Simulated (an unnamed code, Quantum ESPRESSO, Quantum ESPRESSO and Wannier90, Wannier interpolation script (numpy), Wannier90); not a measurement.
# 1 ML V on Ta(001), 1 substrate layers: intrinsic Hall effects

Aim: the intrinsic anomalous Hall and Nernst conductivities of 1 ML V on Ta(001), 1 substrate layers, and how far they are converged.

Calculated with Quantum ESPRESSO and Wannier90; PBE, plane waves, spinors with spin–orbit coupling; Wannier interpolation.

Most raw output is cut from this account.

## 1. Set-up

The cell holds 2 atoms: 1 Ta and 1 V. Its edges and angles: a = 3.303 Å, b = 3.303 Å, c = 15.490 Å, α = 90.0°, β = 90.0°, γ = 90.0°. pseudomorphic film on a typed substrate lattice, hard-sphere layer spacings, unrelaxed, 14 A of vacuum. Vacuum lies along c.

 

## 2. Self-consistent run

Anomalous and spin Hall currents need spin–orbit coupling here, so the states are spinors from the start. The run fixes the density and the energy scale for the windows of the Wannier step. With the coupling on, the direction of the moments lowers the symmetry and decides which components may be finite.

Starting order: parallel moments, majority spin along (0.00, 0.00, 1.00).

Input file scf.in:

```
&control
  calculation = 'scf', prefix = 'w', outdir = './tmp', pseudo_dir = './pseudo'
/
&system
  ibrav = 0, nat = 2, ntyp = 2
  ecutwfc = 71
  occupations = 'smearing', smearing = 'fd', degauss = 0.003675
  nbnd = 55
  noncolin = .true., lspinorb = .true.
  starting_magnetization(2) = 0.173, angle1(2) = 0.0000, angle2(2) = 0.0000
/
&electrons
  conv_thr = 1e-09, mixing_beta = 0.4, mixing_mode = 'plain', electron_maxstep = 100
/
CELL_PARAMETERS angstrom
 3.30256000 0.00000000 0.00000000
 0.00000000 3.30256000 0.00000000
 0.00000000 0.00000000 15.48987500
ATOMIC_SPECIES
 Ta 1.0 Ta.upf
 V 1.0 V.upf
ATOMIC_POSITIONS crystal
 Ta 0.00000000 0.00000000 0.45190800
 V 0.50000000 0.50000000 0.54809200
K_POINTS automatic
 6 6 1 0 0 0
```

Command:

```sh
OMP_NUM_THREADS=1 mpirun -n 2 pw.x -nk 2 -in scf.in > scf.out
```

Run time: 7.4 min. Hardware: 2 MPI ranks of Arm Neoverse V2, shared host; 15 min of CPU time.

Read from the output:

* Fermi energy: 0.4701 eV
* magnetization: 0, 0, 1.58 μB
* absolute magnetization: 3.11 μB

Spin moment in the sphere by atom:

| atom | x (μB) | y (μB) | z (μB) | size |
| --- | --- | --- | --- | --- |
| Ta1 | 0.00 | 0.00 | -0.37 | 0.37 |
| V2 | 0.00 | 0.00 | 1.98 | 1.98 |

The run ends ferromagnetic, in the typed pattern.

## 3. Reference path

A path that lies mostly off the mesh serves as the test of the interpolation.

Input file bands.in:

```
&control
  calculation = 'bands', prefix = 'w', outdir = './tmp', pseudo_dir = './pseudo', verbosity = 'low'
/
&system
  ibrav = 0, nat = 2, ntyp = 2
  ecutwfc = 71
  occupations = 'smearing', smearing = 'fd', degauss = 0.003675
  nbnd = 55
  noncolin = .true., lspinorb = .true.
  starting_magnetization(2) = 0.173, angle1(2) = 0.0000, angle2(2) = 0.0000
/
&electrons
  conv_thr = 1e-09, mixing_beta = 0.4, mixing_mode = 'plain', electron_maxstep = 100, diago_full_acc = .true.
/
CELL_PARAMETERS angstrom
 3.30256000 0.00000000 0.00000000
 0.00000000 3.30256000 0.00000000
 0.00000000 0.00000000 15.48987500
ATOMIC_SPECIES
 Ta 1.0 Ta.upf
 V 1.0 V.upf
ATOMIC_POSITIONS crystal
 Ta 0.00000000 0.00000000 0.45190800
 V 0.50000000 0.50000000 0.54809200
K_POINTS crystal_b
4
 0.00000000 0.00000000 0.00000000 10
 0.00000000 0.50000000 0.00000000 10
 0.50000000 0.50000000 0.00000000 10
 0.00000000 0.00000000 0.00000000 10
```

Command:

```sh
OMP_NUM_THREADS=1 mpirun -n 2 pw.x -nk 2 -in bands.in > bands.out
```

It took 5.1 min on 2 MPI ranks.

## 4. States on the Wannier mesh

This interface needs every point of a uniform mesh, without symmetry, and many empty states for the outer window.

Input file nscf.in:

```
&control
  calculation = 'nscf', prefix = 'w', outdir = './tmp', pseudo_dir = './pseudo', verbosity = 'low'
/
&system
  ibrav = 0, nat = 2, ntyp = 2
  ecutwfc = 71
  occupations = 'smearing', smearing = 'fd', degauss = 0.003675
  nbnd = 176
  noncolin = .true., lspinorb = .true.
  starting_magnetization(2) = 0.173, angle1(2) = 0.0000, angle2(2) = 0.0000
  nosym = .true., noinv = .true.
/
&electrons
  conv_thr = 1e-09, mixing_beta = 0.4, mixing_mode = 'plain', electron_maxstep = 100, diago_full_acc = .true.
/
CELL_PARAMETERS angstrom
 3.30256000 0.00000000 0.00000000
 0.00000000 3.30256000 0.00000000
 0.00000000 0.00000000 15.48987500
ATOMIC_SPECIES
 Ta 1.0 Ta.upf
 V 1.0 V.upf
ATOMIC_POSITIONS crystal
 Ta 0.00000000 0.00000000 0.45190800
 V 0.50000000 0.50000000 0.54809200
K_POINTS crystal
16
 0.0000000000 0.0000000000 0.0000000000 0.06250000
 0.0000000000 0.2500000000 0.0000000000 0.06250000
 0.0000000000 0.5000000000 0.0000000000 0.06250000
 ... (the rest of the uniform mesh)
```

Command:

```sh
OMP_NUM_THREADS=1 mpirun -n 2 pw.x -nk 2 -in nscf.in > nscf.out
```

Wall time 12 min (2 MPI ranks); 24 min of CPU time.

## 5. Overlaps, projections and spin matrices

Overlaps between neighbouring points give spreads and the position operator; the spin matrices serve the spin current.

Input file pw2wan.in:

```
&inputpp
  outdir = './tmp', prefix = 'w', seedname = 'w'
  write_mmn = .true., write_amn = .true., write_spn = .true., spn_formatted = .true.
/
```

Command:

```sh
OMP_NUM_THREADS=1 mpirun -n 2 pw2wannier90.x -in pw2wan.in > pw2wannier90.out
```

Wall time 78 s (2 MPI ranks).

## 6. Wannier90

Wannier90 first disentangles the subspace, then fixes the gauge.

Input file w.win:

```
num_wann = 36
num_bands = 160
exclude_bands = 1-16
dis_win_max = 31.55
dis_froz_max = 3.47
dis_num_iter = 200
dis_conv_tol = 1e-7
dis_mix_ratio = 0.8
num_iter = 200
conv_tol = 1e-6
conv_window = 4
num_print_cycles = 50
guiding_centres = true
spinors = true
spn_formatted = true
write_u_matrices = true
begin projections
f=0.000000,0.000000,0.451908:s;p;d
f=0.500000,0.500000,0.548092:s;p;d
end projections
begin unit_cell_cart
ang
 3.30256000 0.00000000 0.00000000
 0.00000000 3.30256000 0.00000000
 0.00000000 0.00000000 15.48987500
end unit_cell_cart
begin atoms_frac
Ta 0.00000000 0.00000000 0.45190800
V 0.50000000 0.50000000 0.54809200
end atoms_frac
mp_grid = 4 4 1
begin kpoints
 0.0000000000 0.0000000000 0.0000000000
 0.0000000000 0.2500000000 0.0000000000
 0.0000000000 0.5000000000 0.0000000000
 ... (the rest of the uniform mesh)
end kpoints
```

Command:

```sh
OMP_NUM_THREADS=1 mpirun -n 2 wannier90.x w > wannier90.out
```

Wannier90's subspace iteration was stopped at its cap, which is common practice; the check of the interpolation is the first test of the model.

Numbers from this step:

* gauge-invariant spread: 36.60 Å²
* diagonal spread: 0.02746 Å²
* off-diagonal spread: 7.810 Å²
* total spread: 44.44 Å²

## 7. Check of the interpolation

Before any sum the model is held against the path.

Input file w.win:

```
(the same file with)
geninterp = true
```

Command:

```sh
OMP_NUM_THREADS=1 postw90.x w > geninterp.out
```

Wannier model against the run's bands. The electronic bands at the labelled points (eV, zero at the Fermi level; # counts the bands kept):

| point | #7 | #8 | #9 | #10 | #11 | #12 | #13 | #14 |
| --- | --- | --- | --- | --- | --- | --- | --- | --- |
| Γ | -0.39 | -0.28 | -0.23 | -0.15 | -0.02 | 0.62 | 0.80 | 1.08 |
| halfway | -0.59 | -0.57 | -0.49 | -0.38 | 0.12 | 0.68 | 0.75 | 0.84 |
| X | -0.80 | -0.72 | -0.52 | -0.47 | 0.16 | 0.44 | 0.83 | 1.27 |
| halfway | -1.40 | -0.71 | -0.32 | 0.11 | 0.31 | 0.90 | 0.99 | 1.05 |
| M | -0.98 | -0.80 | 0.34 | 0.43 | 0.88 | 1.14 | 1.30 | 1.50 |
| halfway | -1.18 | -0.88 | -0.54 | -0.24 | -0.22 | 0.36 | 0.78 | 0.80 |
| Γ | -0.39 | -0.28 | -0.23 | -0.15 | -0.02 | 0.62 | 0.80 | 1.08 |

The same for DFT:

| point | #7 | #8 | #9 | #10 | #11 | #12 | #13 | #14 |
| --- | --- | --- | --- | --- | --- | --- | --- | --- |
| Γ | -0.39 | -0.28 | -0.23 | -0.15 | -0.02 | 0.62 | 0.80 | 1.08 |
| X | -0.80 | -0.72 | -0.52 | -0.47 | 0.16 | 0.44 | 0.83 | 1.27 |
| M | -0.98 | -0.80 | 0.34 | 0.43 | 0.88 | 1.14 | 1.30 | 1.50 |
| Γ | -0.39 | -0.28 | -0.23 | -0.15 | -0.02 | 0.62 | 0.80 | 1.08 |

Read from the output:

```yaml
miss_along_the_path_near_the_fermi_energy_r_m_s: 0.0067 eV
miss_along_the_path_near_the_fermi_energy_largest: 0.0422 eV
```

## 8. Hall conductivity by postw90

postw90 sums the same curvature point by point at zero temperature, here on a coarse mesh as a check of size and sign.

Input file w.win:

```
(the same file with)
berry = true
berry_task = ahc
berry_kmesh = 48 48 1
berry_curv_adpt_kmesh = 5
berry_curv_adpt_kmesh_thresh = 50
fermi_energy_min = -0.5299
fermi_energy_max = 1.4701
fermi_energy_step = 0.1
```

Command:

```sh
OMP_NUM_THREADS=1 mpirun -n 2 postw90.x w > ahc.out
```

T = 0 K, mesh [48, 48, 1]. Anomalous Hall conductivity, xy against shift of the Fermi energy, zero at the Fermi energy typed for the model:

| shift of the Fermi energy (eV) | anomalous Hall conductivity, xy (e²/h) |
| --- | --- |
| -1.000 | -0.729 |
| -0.900 | -1.43 |
| -0.800 | -2.23 |
| -0.700 | 0.569 |
| -0.600 | 2.60 |
| -0.500 | 0.479 |
| -0.400 | 1.45 |
| -0.300 | 0.756 |
| -0.200 | -1.57 |
| -0.100 | -0.625 |
| 0.000 | -0.475 |
| 0.100 | -0.23 |
| 0.200 | 0.027 |
| 0.300 | 1.14 |
| 0.400 | -0.558 |
| 0.500 | -0.78 |
| 0.600 | 1.31 |
| 0.700 | 1.29 |
| 0.800 | 1.56 |
| 0.900 | 1.08 |
| 1.000 | 2.82 |

The scan is centred on the Fermi energy typed for the model. At zero temperature and on this coarse mesh it is a rough check: at zero shift it gives -0.475 against -0.483 from the script's dense sum, whose Fermi energy is moved by +59 meV.

## 9. Berry-phase sums

Now the model is summed over the zone. Several meshes show the convergence; the finer ones use the symmetry of the state to skip equivalent points.

A script takes Wannier90's subspace and gauge as they are, with no iterations of its own, and reads the exact spin matrices. Pairs of states closer than 0.02 eV are damped in the spin and orbital sums (the key broadening serves the optics alone). Meshes are rounded to multiples of the Wannier mesh, and the results are averaged over the point group, which imposes its zeros and equalities. The key l_leaves_out drops the listed p shells from the orbital operator. The cell holds 15.5 Å along the normal, vacuum included. Logs give S/cm of that cell; tables and results give the sheet's conductance, and components with a current or field along the normal have no meaning. The axis is that of the majority spin, which the programs print as a positive magnetization.

Input file berry.in:

```
seed = w
model = wannier90
reduce_mesh = true
fermi_energy = 0.47009
temperature = 200
threads = 2
electrons = 10
moments = -0.000 -0.000 -0.369  0.000 0.000 1.981
meshes = 48 48 1  104 104 1  160 160 1
outer_window = -5.19 31.55
frozen_window = -5.19 3.47
l_leaves_out = 2 5  # p shells of the metals
broadening = 0.1
plane = -0.5 -0.5 -0.0  1 0 0  0 1 0
plane_points = 61
node_window = 0.2
node_mesh = 14
```

Command:

```sh
python berry.py berry.in
```

Wall time 15 s (2 threads); peak memory 0.24 GiB; 25 s of CPU time.

Counting electrons on the dense mesh moves the Fermi energy by +59 meV from the typed one; the mesh and smearing of the self-consistent run and the miss of the model all enter. All sums of the script use the moved value.

The model follows the run's bands within 1.5 eV of the Fermi energy to 6.7 meV r.m.s. and 42 meV at worst, inside the 50 and 400 meV that were set as limits.

On the meshes from coarse to fine the Hall conductance at 200 K reads -0.531, -0.471 and -0.483 e²/h. The last step changes it by about 3 %.

On the meshes from coarse to fine the spin Hall component z:xy at 200 K reads -0.245, -0.242 and -0.245 (hbar/e) e²/h. The last step changes it by about 1 %, so at the Fermi energy the sum has settled for this model.

T = 200 K, mesh [160, 160, 1]. The anomalous Hall conductivity, xy by shift of the Fermi energy, zero at the neutral filling:

| shift of the Fermi energy (eV) | anomalous Hall conductivity, xy (e²/h) |
| --- | --- |
| -1.50 | -0.455 |
| -1.40 | -1.66 |
| -1.30 | -0.435 |
| -1.20 | -0.027 |
| -1.10 | -0.514 |
| -1.00 | -1.67 |
| -0.90 | -2.21 |
| -0.80 | -1.04 |
| -0.65 | 0.693 |
| -0.55 | 0.711 |
| -0.45 | 1.42 |
| -0.35 | 0.655 |
| -0.25 | -1.23 |
| -0.15 | -1.10 |
| -0.05 | -0.534 |
| 0.00 | -0.483 |
| 0.05 | -0.242 |
| 0.15 | 0.119 |
| 0.25 | 0.926 |
| 0.35 | -0.321 |
| 0.45 | -0.924 |
| 0.55 | 1.62 |
| 0.65 | 1.41 |
| 0.80 | 1.99 |
| 0.90 | 2.39 |
| 1.00 | 2.08 |
| 1.10 | 1.29 |
| 1.20 | 0.428 |
| 1.30 | -0.427 |
| 1.40 | 0.778 |
| 1.50 | -0.459 |

T = 200 K, mesh [160, 160, 1]. Spin Hall conductivity, z:xy against shift of the Fermi energy, zero at the neutral filling:

| shift of the Fermi energy (eV) | spin Hall conductivity, z:xy ((hbar/e) e²/h) |
| --- | --- |
| -1.50 | -0.158 |
| -1.40 | -0.302 |
| -1.35 | 0.07 |
| -1.25 | 0.276 |
| -1.20 | 0.112 |
| -1.10 | 0.111 |
| -1.00 | 0.649 |
| -0.95 | 0.875 |
| -0.85 | 0.99 |
| -0.75 | 0.241 |
| -0.70 | 0.425 |
| -0.60 | 0.118 |
| -0.55 | -0.083 |
| -0.45 | -0.715 |
| -0.35 | -0.253 |
| -0.30 | 0.122 |
| -0.20 | 0.281 |
| -0.10 | 0.209 |
| -0.05 | -0.112 |
| 0.00 | -0.245 |
| 0.05 | -0.241 |
| 0.10 | -0.239 |
| 0.20 | -0.221 |
| 0.30 | -0.174 |
| 0.35 | 0.036 |
| 0.45 | 0.092 |
| 0.55 | -0.19 |
| 0.60 | -0.066 |
| 0.70 | 0.014 |
| 0.75 | 0.542 |
| 0.85 | 0.416 |
| 0.95 | -0.205 |
| 1.00 | 0.671 |
| 1.10 | 0.706 |
| 1.20 | -0.319 |
| 1.25 | -0.596 |
| 1.35 | -0.272 |
| 1.40 | -0.273 |
| 1.50 | -0.314 |

The orbital current is built from atom-centred L of d and f shells and p of p-block atoms; its size, and at times its sign, hang on that choice and on the model.

T = 200 K, mesh [160, 160, 1]. Table of orbital Hall conductivity, z:xy by shift of the Fermi energy, zero at the neutral filling:

| shift of the Fermi energy (eV) | orbital Hall conductivity, z:xy ((hbar/e) e²/h) |
| --- | --- |
| -1.50 | 2.95 |
| -1.35 | 2.85 |
| -1.20 | 3.70 |
| -1.05 | 3.96 |
| -0.95 | 4.22 |
| -0.80 | 3.42 |
| -0.65 | 4.33 |
| -0.50 | 5.69 |
| -0.35 | 5.29 |
| -0.20 | 4.48 |
| -0.05 | 4.53 |
| 0.00 | 4.53 |
| 0.05 | 4.52 |
| 0.20 | 4.09 |
| 0.35 | 3.91 |
| 0.50 | 3.39 |
| 0.65 | 3.96 |
| 0.80 | 4.32 |
| 0.95 | 3.06 |
| 1.05 | 4.39 |
| 1.20 | 4.04 |
| 1.35 | 4.48 |
| 1.50 | 5.24 |

Sign(Ω) log10(1 + |Ω|/Å²), Ω along z of the filled states over k along [1.0, 0.0, 0.0] and k along [0.0, 1.0, 0.0].

Ten even steps from '_' (-0.95) to '@' (1.07), each cell a mean:
```
++++++....::::::::----==++**####**++==--::::....::..::++++++
++==::__..::::::----====++**####**++====--::....::..__::==++
::____..::**----++++==++++++++++++++++++++==--====::..____::
......==@@----++****++==============++**##**++----##::......
....::**::--++**####**++++========++++**##******==::**......
::::..::==++########********++++++++++++**####****==::....::
::::--==++**####**++++******##********++==**####**++==--::::
----====++++****++++******########******++++******++======--
++++++++==++++**********##%%%%%%%%####********++++++++++++++
******++====++******######**++++**%%%%####****++====++******
####**++====++****####%%**++++++++**%%######**++====++**####
####**++====++****####%%**++++++++**%%######**++====++**####
++++++======++******####%%********%%%%####****++====++++++++
----====++++++++++****####%%%%%%%%####******++++++++++==----
::----==******++==++****############****++==++******==----::
::::--==##****##++==++****######******++==++##******++--::::
..::::--++++**####**++************++++++**##****++++--::....
::::::**::--++******++++++++++++++++++++****++==--::**....::
......::**--::==++**++============++++++====--::--@@::......
--____..::==--::--======++++++++++++++====--..::==::..__..--
++++::__........::----==++**####**++==----::........__::++++
++++++....::::::::----==++**####**++==--::::........::++++++
```
Columns: k along [1.0, 0.0, 0.0] from -0.5 to 0.5; rows upwards: k along [0.0, 1.0, 0.0] from -0.5 to 0.5.

## 10. Spin Hall conductivity by postw90

postw90 gives one component by its own formula, as a check of size and sign.

Input file w.win:

```
(the same file with)
berry = true
berry_task = shc
shc_method = qiao
berry_kmesh = 48 48 1
shc_alpha = 1
shc_beta = 2
shc_gamma = 3
kubo_adpt_smr = false
kubo_smr_fixed_en_width = 0.1
fermi_energy_min = -0.5299
fermi_energy_max = 1.4701
fermi_energy_step = 0.1
```

Command:

```sh
OMP_NUM_THREADS=1 mpirun -n 2 postw90.x w > shc.out
```

T = 0 K, mesh [48, 48, 1]. The spin Hall conductivity, z:xy by shift of the Fermi energy, zero at the Fermi energy typed for the model:

| shift of the Fermi energy (eV) | spin Hall conductivity, z:xy ((hbar/e) e²/h) |
| --- | --- |
| -1.000 | 0.078 |
| -0.900 | 0.373 |
| -0.800 | 0.403 |
| -0.700 | -0.026 |
| -0.600 | 0.02 |
| -0.500 | -0.151 |
| -0.400 | -0.389 |
| -0.300 | -0.204 |
| -0.200 | 0.284 |
| -0.100 | 0.106 |
| 0.000 | -0.032 |
| 0.100 | -0.141 |
| 0.200 | -0.186 |
| 0.300 | -0.132 |
| 0.400 | -0.073 |
| 0.500 | 0.064 |
| 0.600 | -0.046 |
| 0.700 | 0.022 |
| 0.800 | 0.127 |
| 0.900 | 0.457 |
| 1.000 | 0.176 |

The scan is centred on the Fermi energy typed for the model. At zero temperature and on this coarse mesh it is a rough check: at zero shift it gives -0.032 against -0.245 from the script's dense sum, whose Fermi energy is moved by +59 meV.

## 11. Size in conductance quanta

The log gives -120.8 S/cm for a cell 15.49 Å high. A sheet's conductance is that value times the height: -120.8 S/cm × 15.49×10⁻⁸ cm = -1.871×10⁻⁵ S. One quantum is e²/h = 3.874×10⁻⁵ S, so the sheet carries -0.483 e²/h, whatever the vacuum.

## 12. Results

| Item | Value |
| --- | --- |
| state | ferromagnetic |
| anomalous Hall conductivity at 200 K, σ_xy | -0.483 e²/h |
| anomalous Nernst conductivity at 200 K | -0.63 nA/K, in doubt |
| spin Hall conductivity z:xy (spin:current,field) at 200 K | -0.245 (hbar/e) e²/h |
| Wannier functions | 36, miss along the path 6.7 meV r.m.s. near the Fermi energy |

In words: At 200 K the intrinsic Hall conductivity of the sheet is -0.483 e²/h. The spin Hall conductivity z:xy is -0.245 (hbar/e) e²/h. Within ±1.0 eV this spin Hall component is largest in size, about 1.1, with the Fermi energy shifted by -0.90 eV, and it changes sign in that range; away from zero shift the mesh wasn't checked. In doubt: the Nernst value (on a common mesh the model from a second program gives -1.48 against -0.63 for one component) and the spin Hall value (on a common mesh the model from a second program gives -0.106 against -0.245 for one component). A shift of the Fermi energy by ±0.1 eV moves the largest component between -0.984 and -0.064 e²/h, so doping, disorder or another functional can change it much. The curvature is concentrated in small spots (up to 562 Å² on the map), which is why the sums need dense meshes. In the results only the spin Hall component with the spin along the moments is given; where spin–orbit splittings are small, it also hangs on the damping of close pairs (0.02 eV here). Only the intrinsic part is computed; wherever there are carriers, scattering adds side-jump and skew parts of either sign. The typed magnetic state was kept; it was not shown to be the lowest, and a real sample may order otherwise. The atoms were not relaxed.

[Logs and program files are shortened in this print: banners, set-up blocks, solver, clock and traceback lines can be left out without a mark of their own.]

[Logs are printed without paths, hosts, clocks, repeated set-up lines and the standing remarks that a program may print on its own settings, such as how far it seeks lower states.]

[Hosts, paths, dates, database ids (printed as entryN), source tags and the programs' standing remarks are cut or masked in the printed files.]

[Where a cell is said to come from a database of computed structures, the database is the Materials Project.]

[Lattice constants of own cells that a recipe calls measured were typed without a cited source.]

[This study's Quantum ESPRESSO runs used version 7.5.]
